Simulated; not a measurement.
# Simulated STM of 1T-MgF2 on Pd(111), part 3 of 4

Aim: Tersoff-Hamann images and vacuum spectra of 1T-MgF2 on Pd(111).

Plane-wave DFT, PBE-D3(BJ), built-in PAW (the session's first sound run).

So far, work function, upper face (eV): step 2 (relaxing the slab) 4.94; step 3 (band densities for the images) 4.96.

**4. Another functional: hamiltonian.xc = "lda"**

This step: plane-wave DFT, LDA, built-in PAW; Tersoff-Hamann images, but for the change named below.

The geometry is kept and the functional is LDA; other changes against the main runs: but for the change named below files and no dispersion term, which doesn't act on the electrons.

Contents of input.yaml:

```yaml
crystal:
  lattice:
    - [5.3693575035, 0.0, 0.0]
    - [-2.6846787517, 4.65, 0.0]
    - [0.0, 0.0, 27.8265320234]
  atoms:
    - { symbol: Pd, position: [0.0, 0.0, 0.3054638642] }
    - { symbol: Pd, position: [0.0, 0.5, 0.3054638642] }
    - { symbol: Pd, position: [0.5, 0.0, 0.3054638642] }
    - { symbol: Pd, position: [0.5, 0.5, 0.3054638642] }
    - { symbol: Pd, position: [0.3333333333, 0.1666666667, 0.3861743367] }
    - { symbol: Pd, position: [0.3333333333, 0.6666666667, 0.3861743367] }
    - { symbol: Pd, position: [0.8333333333, 0.1666666667, 0.3861743367] }
    - { symbol: Pd, position: [0.8333333333, 0.6666666667, 0.3861743367] }
    - { symbol: Pd, position: [0.1668303633, 0.3334552408, 0.4687235681] }
    - { symbol: Pd, position: [0.1666666667, 0.8333333333, 0.4686611643] }
    - { symbol: Pd, position: [0.6665447592, 0.3333751225, 0.4687235681] }
    - { symbol: Pd, position: [0.6666248775, 0.8331696367, 0.4687235681] }
    - { symbol: Pd, position: [0.0001239056, 9.70519e-05, 0.5517682662] }
    - { symbol: Pd, position: [-9.70519e-05, 0.5000268538, 0.5517682662] }
    - { symbol: Pd, position: [0.4999731462, -0.0001239056, 0.5517682662] }
    - { symbol: Pd, position: [0.5, 0.5, 0.5521432734] }
    - { symbol: F, position: [0.5, 0.5, 0.6566438468] }
    - { symbol: F, position: [0.8333333333, 0.1666666667, 0.6569208561] }
    - { symbol: F, position: [0.1666666667, 0.8333333333, 0.6569071293] }
    - { symbol: Mg, position: [0.4999921645, 0.1665796265, 0.6902175662] }
    - { symbol: Mg, position: [0.8334203735, 0.833412538, 0.6902175662] }
    - { symbol: Mg, position: [0.166587462, 0.5000078355, 0.6902175662] }
    - { symbol: F, position: [0.499983256, 0.8328873234, 0.7242023381] }
    - { symbol: F, position: [0.8329040674, 0.500016744, 0.7242023381] }
    - { symbol: F, position: [0.1671126766, 0.1670959326, 0.7242023381] }
kpoints:
  mp_grid: { grid: [12, 12, 1] }
hamiltonian:
  xc: lda
scf:
  occupations: { method: fermi_dirac, width: 0.05 }
  convergence: { dr2_threshold: 1.0e-09 }
  n_extra_bands: 46
efield:
  axis: 3
  dipole_correction: true
  ramp_position: 0.97
  ramp_width: 0.06
output:
  band_densities: [{ e_range: [-1.0, 0] }, { e_range: [0, 1.0] }]
  write_potential: true
  write_density: true
  volumetric_format: npy
basis:
  ecutwfc: "600 eV"
```

Launch:

```console
$ dft run input.yaml --threads 8 --pin off --max-ram 12288MiB --backend cpu --events-out ev --progress --plain --runs-dir out
```

Numbers of over 12 decimals in the logs are rounded to 6 here.

What it wrote:

```text
[...]
Crystal: 25 atoms, lattice volume = 694.759 Å³
Basis set: ecut = 600 eV, 23319 PW (Γ)
Bands: 226, of which v1, the nominal top of the filled ones, is band 180 counted from 1 (179 counted from 0)
Symmetry: 3 space group operations
[...]
k-points: 26 of 144 (time reversal used)
[...]
SCF iter   1: F=—  HF=-119990.216389 eV  |F-HF|=—  |Δ(HF+E_count)|=         —  Δρ=2.57e-2  dr2=5.79e1  ethr=1.77e-3  p=0.029 e·Å  D=7.62e-3 V/Å  ΔV_dip=-0.21 eV  dr2_dipole=1.96e1  V_vac-E_F(+/−)=4.71/4.92 eV  ⟨swp⟩=7.4  Hψ=26615  notcnv=0  defer=637
[...]
SCF iter  17: F=-119989.503431 eV  HF=-119989.503431 eV  |F-HF|=5.82e-11  |Δ(HF+E_count)|=    0.00e0  Δρ=7.51e-8  dr2=7.75e-11  ethr=1.00e-12  p=0.040 e·Å  D=1.05e-2 V/Å  ΔV_dip=-0.29 eV  dr2_dipole=1.09e-13  V_vac-E_F(+/−)=5.42/5.71 eV  ⟨swp⟩=1.0  Hψ=11023  notcnv=0
SCF 1 converged in 17 iterations: F = -119989.503431 eV  dr2 = 7.75e-11
[...]
SCF converged after 17 iterations
an eigenvalue changed by more than its tolerance at an iteration that met the thresholds in force, so the SCF went on 2 times: the last check was not made
the last check of whether an eigenvalue changes by more than its tolerance under the output density was not made (no_room)
Free energy (F): -119989.503431 eV
[...]
Internal energy: -119989.236346 eV  (E = F + TS)
E sigma→0 (E₀):  -119989.369889 eV
Entropy (-TS):   -0.267085 eV (-10.683 meV/atom)
Fermi energy:    4.644149 eV
Dipole field:    D = 0.010524 V/Å  (p = 0.040405 e·Å, saw-weighted, corrected)
Work function:   Φ+ = 5.4188 eV   Φ− = 5.7117 eV
[...]
--- Band table (eV; the first three rows and the last of 26) ---
  k-point 0: bands = [... 176 lower, 4.8944, 4.9017, 5.0849, 5.0849, 5.0851, 5.1228, 5.1228, 5.1266, ... 42 higher]
  k-point 1: bands = [... 176 lower, 4.8419, 4.9683, 4.9691, 5.0138, 5.0157, 5.0240, 5.0628, 5.1442, ... 42 higher]
  k-point 2: bands = [... 176 lower, 4.7023, 4.7441, 4.7443, 4.8497, 4.8904, 4.8914, 4.8950, 5.3811, ... 42 higher]
  k-point 25: bands = [... 176 lower, 4.3726, 4.3893, 4.3945, 4.3956, 4.4675, 4.4709, 4.4715, 4.5550, ... 42 higher]
--- Band densities, each state counted as filled ---
  window                                       electrons  max residual (eV)  cut levels
  e_range: [-1, 0]                             35.777778             1.6e-6           0
  e_range: [0, 1]                              10.263889             2.0e-4           0
```

Run time: 3.3 min. Hardware: 8 threads of Arm Neoverse V2, shared host; peak memory 9.9 GiB; 26 min of CPU time.

Numbers from this step:

```yaml
energy_at_zero_smearing: -119989.3699 eV
work_function_upper_face: 5.419 eV
work_function_lower_face: 5.712 eV
dipole_along_the_normal: 0.04041 e·Å
decay_constant_at_minus_1_v: 1.258 Å⁻¹
decay_constant_at_plus_1_v: 1.118 Å⁻¹
step_between_the_vacuum_levels: -0.2928 eV
```

Tip height over the top atom over a1 and a2. Constant current at the density 6.962e-08 e/Å^3, sample bias -1 V.

Values in Å, 12 rows by 16 columns, each cell a mean:
```
3.501 3.502 3.498 3.493 3.490 3.493 3.499 3.508 3.513 3.513 3.508 3.500 3.494 3.491 3.494 3.498
3.493 3.491 3.487 3.486 3.490 3.499 3.510 3.519 3.522 3.518 3.509 3.499 3.492 3.490 3.491 3.493
3.492 3.489 3.486 3.488 3.495 3.506 3.516 3.521 3.520 3.512 3.503 3.495 3.491 3.491 3.493 3.494
3.499 3.494 3.491 3.492 3.498 3.507 3.512 3.512 3.509 3.501 3.495 3.493 3.496 3.500 3.503 3.502
3.505 3.498 3.493 3.492 3.496 3.500 3.501 3.499 3.495 3.491 3.493 3.500 3.507 3.513 3.515 3.511
3.504 3.496 3.490 3.490 3.492 3.493 3.493 3.489 3.488 3.491 3.498 3.509 3.518 3.522 3.519 3.512
3.498 3.492 3.490 3.492 3.494 3.494 3.492 3.488 3.489 3.495 3.504 3.514 3.520 3.520 3.513 3.505
3.492 3.493 3.498 3.502 3.504 3.501 3.496 3.492 3.492 3.497 3.504 3.510 3.511 3.507 3.500 3.494
3.494 3.502 3.511 3.515 3.514 3.508 3.500 3.494 3.492 3.494 3.498 3.499 3.497 3.493 3.489 3.490
3.503 3.513 3.521 3.522 3.517 3.507 3.498 3.491 3.489 3.491 3.492 3.490 3.486 3.484 3.487 3.494
3.509 3.517 3.521 3.517 3.509 3.500 3.493 3.491 3.492 3.494 3.493 3.490 3.486 3.486 3.491 3.501
3.507 3.511 3.510 3.504 3.497 3.493 3.493 3.498 3.503 3.504 3.502 3.496 3.491 3.490 3.495 3.501
```
Columns: a1 from 0 to 0.978; rows upwards: a2 from 0 to 0.978.

Tip height over the top atom over a1 and a2. Constant current at the density 2.781e-07 e/Å^3, sample bias +1 V.

Ten even steps from '0' (3.491 Å) to '9' (3.512 Å):
```
45554322235677654322234
34332112356888764322223
32211113568999764221122
22110124689999753211122
22111135789998642111222
32111235789986432112333
43222245677764321233454
54322345566532112345666
64322234443211113467877
64322222321100124689987
64211112110000136899987
53211111100001257999986
42111222100001357999864
32222333210012467888653
22234454321112456776432
23456665432122345554322
24578886532112333332112
35789987532111222211012
57899986431111221100124
67999975321112221100135
68999764322223332111235
67887643222344443211245
56665432234566654322234
```
Columns: a1 from 0 to 0.978; rows upwards: a2 from 0 to 0.978.

The work function comes to 5.42 eV, +0.46 eV from the first level.

**5. Another functional: hamiltonian.xc = "rpbe"**

This step: plane-wave DFT, RPBE, built-in PAW; Tersoff-Hamann images, but for the change named below.

The geometry is kept and the functional is RPBE; other changes against the main runs: but for the change named below files and no dispersion term, which doesn't act on the electrons.

input.yaml, as its differences from that of step 4:

```diff
@@ -34,3 +34,3 @@
 hamiltonian:
-  xc: lda
+  xc: rpbe
 scf:
```

What it wrote:

```text
[...]
Crystal: 25 atoms, lattice volume = 694.759 Å³
Basis set: ecut = 600 eV, 23319 PW (Γ)
Bands: 226, of which v1, the nominal top of the filled ones, is band 180 counted from 1 (179 counted from 0)
Symmetry: 3 space group operations
[...]
k-points: 26 of 144 (time reversal used)
[...]
SCF iter   1: F=—  HF=-122341.563417 eV  |F-HF|=—  |Δ(HF+E_count)|=         —  Δρ=2.38e-2  dr2=5.76e1  ethr=1.77e-3  p=0.029 e·Å  D=7.62e-3 V/Å  ΔV_dip=-0.21 eV  dr2_dipole=1.99e1  V_vac-E_F(+/−)=4.47/4.68 eV  ⟨swp⟩=7.3  Hψ=26116  notcnv=0  defer=561
[...]
SCF iter  15: F=-122341.018194 eV  HF=-122341.018194 eV  |F-HF|=3.64e-10  |Δ(HF+E_count)|=  3.93e-10  Δρ=1.82e-7  dr2=4.32e-10  ethr=1.00e-12  p=0.050 e·Å  D=1.29e-2 V/Å  ΔV_dip=-0.36 eV  dr2_dipole=2.11e-13  V_vac-E_F(+/−)=4.74/5.10 eV  ⟨swp⟩=17.6  Hψ=29685  notcnv=0
SCF 1 converged in 15 iterations: F = -122341.018194 eV  dr2 = 4.32e-10
[...]
SCF converged after 15 iterations
Free energy (F): -122341.018194 eV
[...]
Internal energy: -122340.754690 eV  (E = F + TS)
E sigma→0 (E₀):  -122340.886442 eV
Entropy (-TS):   -0.263505 eV (-10.540 meV/atom)
Fermi energy:    5.246026 eV
Dipole field:    D = 0.012922 V/Å  (p = 0.049614 e·Å, saw-weighted, corrected)
Work function:   Φ+ = 4.7440 eV   Φ− = 5.1036 eV
[...]
--- Band table (eV; the first three rows and the last of 26) ---
  k-point 0: bands = [... 176 lower, 5.4907, 5.6207, 5.6810, 5.6810, 5.6812, 5.7155, 5.7155, 5.7200, ... 42 higher]
  k-point 1: bands = [... 176 lower, 5.4387, 5.5680, 5.5687, 5.6107, 5.6128, 5.6210, 5.6567, 5.8430, ... 42 higher]
  k-point 2: bands = [... 176 lower, 5.3001, 5.3452, 5.3455, 5.4487, 5.4903, 5.4920, 5.4922, 6.0769, ... 42 higher]
  k-point 25: bands = [... 176 lower, 4.9808, 4.9890, 4.9941, 4.9954, 5.0882, 5.0914, 5.0919, 5.2041, ... 42 higher]
--- Band densities, each state counted as filled ---
  window                                       electrons  max residual (eV)  cut levels
  e_range: [-1, 0]                             35.861111             2.5e-6           0
  e_range: [0, 1]                               9.680556             4.6e-4           0
```

Wall time 2.9 min (8 threads); peak memory 9.8 GiB; 23 min of CPU time.

This step gave:

```
energy at zero smearing        : -122340.8864 eV
work function, upper face      : 4.744 eV
work function, lower face      : 5.104 eV
dipole along the normal        : 0.04961 e·Å
decay constant at -1 V         : 1.179 Å⁻¹
decay constant at +1 V         : 1.034 Å⁻¹
step between the vacuum levels : -0.3596 eV
```

Tip height over the top atom over a1 and a2. Constant current at the density 9.268e-08 e/Å^3, sample bias -1 V.

Ten even steps from '0' (3.483 Å) to '9' (3.524 Å):
```
45543211234566654221234
33321111346788754221223
22110012468999754211122
21100013579998753211112
21000124689998642111122
22101135789986432112233
32211235677764322233444
53222234566543222345665
54322234444321123567776
64321123332111135689987
54211122221001246899986
43111122211001357999975
32111222211112467999864
21122333321123467887643
11234555432223456665432
12356776532222345543211
23578887542222233321001
35789987532111222100002
46899986431111111000013
57999875321111211000024
67898754211222221100135
57776542222334432111235
56654321223456543211234
```
Columns: a1 from 0 to 0.978; rows upwards: a2 from 0 to 0.978.

Tip height over the top atom over a1 and a2. Constant current at the density 3.286e-07 e/Å^3, sample bias +1 V.

Values in Å, 12 rows by 16 columns, each cell a mean:
```
3.501 3.502 3.500 3.498 3.496 3.497 3.500 3.505 3.507 3.508 3.506 3.501 3.497 3.496 3.497 3.499
3.497 3.496 3.495 3.494 3.496 3.501 3.506 3.511 3.512 3.510 3.505 3.499 3.495 3.494 3.495 3.496
3.497 3.495 3.494 3.495 3.499 3.504 3.509 3.512 3.511 3.506 3.501 3.496 3.494 3.495 3.496 3.498
3.501 3.498 3.496 3.496 3.500 3.504 3.507 3.507 3.504 3.500 3.496 3.495 3.497 3.500 3.502 3.502
3.504 3.500 3.497 3.496 3.498 3.499 3.500 3.498 3.495 3.494 3.495 3.499 3.504 3.507 3.509 3.507
3.502 3.498 3.495 3.494 3.495 3.495 3.495 3.492 3.491 3.493 3.498 3.504 3.510 3.512 3.511 3.507
3.499 3.496 3.494 3.495 3.496 3.496 3.494 3.492 3.492 3.496 3.501 3.507 3.511 3.511 3.508 3.503
3.496 3.497 3.498 3.500 3.501 3.500 3.497 3.494 3.494 3.497 3.502 3.505 3.506 3.505 3.501 3.498
3.498 3.501 3.505 3.508 3.507 3.504 3.499 3.496 3.495 3.497 3.498 3.500 3.499 3.497 3.495 3.495
3.502 3.507 3.511 3.512 3.509 3.503 3.498 3.495 3.494 3.495 3.496 3.496 3.494 3.493 3.494 3.498
3.506 3.509 3.511 3.510 3.505 3.500 3.496 3.495 3.495 3.497 3.497 3.496 3.493 3.494 3.497 3.501
3.504 3.506 3.506 3.503 3.500 3.497 3.497 3.499 3.501 3.503 3.502 3.499 3.496 3.496 3.498 3.501
```
Columns: a1 from 0 to 0.978; rows upwards: a2 from 0 to 0.978.

The work function comes to 4.74 eV, -0.21 eV from the first level.

**6. The same run with other settings**

This step: plane-wave DFT, PBE-D3(BJ), built-in PAW; Tersoff-Hamann images.

A run with a changed input: it repeats the earlier run that gave the images with kpoints.mp_grid.grid from [12, 12, 1] to [4, 4, 1]; its output block differs too.

input.yaml, as its differences from that of step 5:

```diff
@@ -32,5 +32,6 @@
 kpoints:
-  mp_grid: { grid: [12, 12, 1] }
+  mp_grid: { grid: [4, 4, 1] }
 hamiltonian:
-  xc: rpbe
+  xc: pbe
+  dispersion: d3bj
 scf:
```

What it wrote:

```text
[...]
Crystal: 25 atoms, lattice volume = 694.759 Å³
Basis set: ecut = 600 eV, 23319 PW (Γ)
Bands: 226, of which v1, the nominal top of the filled ones, is band 180 counted from 1 (179 counted from 0)
Symmetry: 3 space group operations
[...]
k-points: 4 of 16 (time reversal used)
[...]
SCF iter   1: F=—  HF=-122206.943200 eV  |F-HF|=—  |Δ(HF+E_count)|=         —  Δρ=2.21e-2  dr2=4.93e1  ethr=1.77e-3  p=0.029 e·Å  D=7.62e-3 V/Å  ΔV_dip=-0.21 eV  dr2_dipole=1.71e1  V_vac-E_F(+/−)=4.51/4.72 eV  ⟨swp⟩=8.0  Hψ=4138  notcnv=0  defer=83
[...]
SCF iter  15: F=-122206.407079 eV  HF=-122206.407079 eV  |F-HF|=9.46e-10  |Δ(HF+E_count)|=  8.44e-10  Δρ=1.22e-7  dr2=1.63e-10  ethr=1.00e-12  p=0.046 e·Å  D=1.21e-2 V/Å  ΔV_dip=-0.34 eV  dr2_dipole=2.39e-13  V_vac-E_F(+/−)=4.96/5.30 eV  ⟨swp⟩=16.8  Hψ=4589  notcnv=0
SCF 1 converged in 15 iterations: F = -122206.407079 eV  dr2 = 1.63e-10
[...]
SCF converged after 15 iterations
Free energy (F): -122206.407079 eV
[...]
Internal energy: -122206.140391 eV  (E = F + TS)
E sigma→0 (E₀):  -122206.273735 eV
Entropy (-TS):   -0.266688 eV (-10.668 meV/atom)
Fermi energy:    5.070327 eV
Dipole field:    D = 0.012081 V/Å  (p = 0.046383 e·Å, saw-weighted, corrected)
Work function:   Φ+ = 4.9630 eV   Φ− = 5.2992 eV
[...]
--- Band table (eV) ---
  k-point 0: bands = [... 176 lower, 5.3145, 5.3854, 5.4903, 5.4903, 5.4906, 5.5230, 5.5230, 5.5264, ... 42 higher]
  k-point 1: bands = [... 176 lower, 4.9916, 4.9930, 4.9945, 5.0657, 5.0686, 5.1064, 5.2824, 5.2840, ... 42 higher]
  k-point 2: bands = [... 176 lower, 4.7443, 4.7582, 5.0024, 5.0066, 5.0789, 5.0840, 5.2782, 5.2784, ... 42 higher]
  k-point 3: bands = [... 176 lower, 4.7357, 4.8178, 4.8251, 4.9520, 4.9553, 4.9954, 5.4254, 5.4260, ... 42 higher]
--- Band densities, each state counted as filled ---
  window                                       electrons  max residual (eV)  cut levels
  e_range: [-1, 0]                             35.250000             1.9e-6           0
  e_range: [0, 1]                              10.625000             2.0e-4           0
```

It took 26 s on 8 threads; peak memory 4.1 GiB; 3.3 min of CPU time.

| quantity | this run | earlier run | difference |
| --- | --- | --- | --- |
| work function, upper face (eV) | 4.963 | 4.956 | 0.0073 |
| work function, lower face (eV) | 5.299 | 5.292 | 0.0074 |
| dipole along the normal (e·Å) | 0.04638 | 0.04637 | 1.6e-5 |
| decay constant at -1 V (Å⁻¹) | 1.213 | 1.204 | 0.0094 |
| corrugation at -1 V, setpoint from 3.5 Å (Å) | 0.04892 | 0.04102 | 0.0079 |
| decay constant at +1 V (Å⁻¹) | 1.096 | 1.053 | 0.043 |
| corrugation at +1 V, setpoint from 3.5 Å (Å) | 0.02662 | 0.02040 | 0.0062 |

What moves beyond 0.01 in its unit (for the dipole 0.5 % and 5e-5 e·Å, for corrugations under 0.1 Å a tenth of their size): decay constant at +1 V (+0.0427 Å⁻¹), corrugation at +1 V, setpoint from 3.5 Å (+0.00622 Å) and corrugation at -1 V, setpoint from 3.5 Å (+0.00791 Å).

The change shows in the results, which are not taken further.

[end of part 3 of 4]

[Logs are printed without paths, hosts, clocks, repeated set-up lines and the standing remarks that a program may print on its own settings, such as how far it seeks lower states.]

[Hosts, paths, dates, database ids (printed as entryN), source tags and the programs' standing remarks are cut or masked in the printed files.]
